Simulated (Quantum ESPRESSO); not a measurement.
Computed results, one entry a study.

### Effective band structure of ZnCd7S8 (Cd on 88 % of the Zn sites, one arrangement)

It takes space group F-43m (No. 216, cubic). Conventional cell: a = 11.555 Å, b = 11.555 Å, c = 11.555 Å, α = 90.00°, β = 90.00°, γ = 90.00°. Nearest to Cd lie 4 S at 2.51 to 2.54 Å. Nearest to Zn lie 4 S at 2.37 Å. Nearest to Cd lie 4 S at 2.50 Å. S has 1 Zn at 2.37 Å and 3 Cd at 2.54 Å nearest. Nearest to S lie 4 Cd at 2.50 to 2.51 Å. It derives from ZnS. Farther neighbours and most contacts between anions are not listed.

* method: DFT, LDA, plane waves, ultrasoft GBRV pseudopotentials, scalar-relativistic
* program: Quantum ESPRESSO 7.5
* settings of one run: cutoff 544.2 eV, 4×4×4 k-mesh, fd occupations, smearing width 0.02 eV, gbrv-lda-1.5, 96 bands, photon energies (21.2, 60, 600, 1486.7, 9251.7) eV, gaussian fwhm 0.2 eV, lorentzian fwhm at zero 0.1 eV, sample temperature 77 K, light unpolarised, analyser angle 60 deg from the beam (unpolarised) or the polarisation (linear), emission gaussian fwhm 0.2 eV, DOS method Gaussian
* cost: 4 runs, 12 min in all on 8 MPI ranks of Arm Neoverse V1, shared host (the runs of this entry)
* notes: The structure was built from a prototype and need not be the compound’s stable phase. Spin–orbit coupling is left out, which matters for the heavy atoms here. Semilocal Kohn–Sham gaps are too small.
* least gap of the main run, on its meshes and path: 0.90 eV
* valence top among the solved points: 0.00 eV, weight 0.97 at (0.00, 0.00, 0.00) of the small cell's zone
* conduction bottom among the solved points: 0.90 eV, weight 0.99 at (0.00, 0.00, 0.00) of the small cell's zone
* weight of the stored levels near the edges (6 eV each way at most) held by levels of under half a state: 20 %, in 7.4 levels a point

In ZnCd7S8 (Cd on 88 % of the Zn sites, one arrangement), 62 % of the unfolded weight of the stored levels near the edges (6 eV each way at most) lies in levels of weight 0.8 or more, which follow one band of the small cell, and 20 % in levels under 0.5; close or degenerate levels can share a band's weight without a visible splitting, and the cell has a gap of 0.90 eV. At 21.2 eV the valence spectrum has its highest listed peak within 10.5 eV at 7.5 eV (Cd 4d).

[Hosts, paths, dates, database ids (printed as entryN), source tags and the programs' standing remarks are cut or masked in the printed files.]

[Maps of the electrostatic potential energy from the unnamed code leave out the sawtooth potential of an applied field or a dipole correction, so their vacuum need not be flat; work functions include it.]
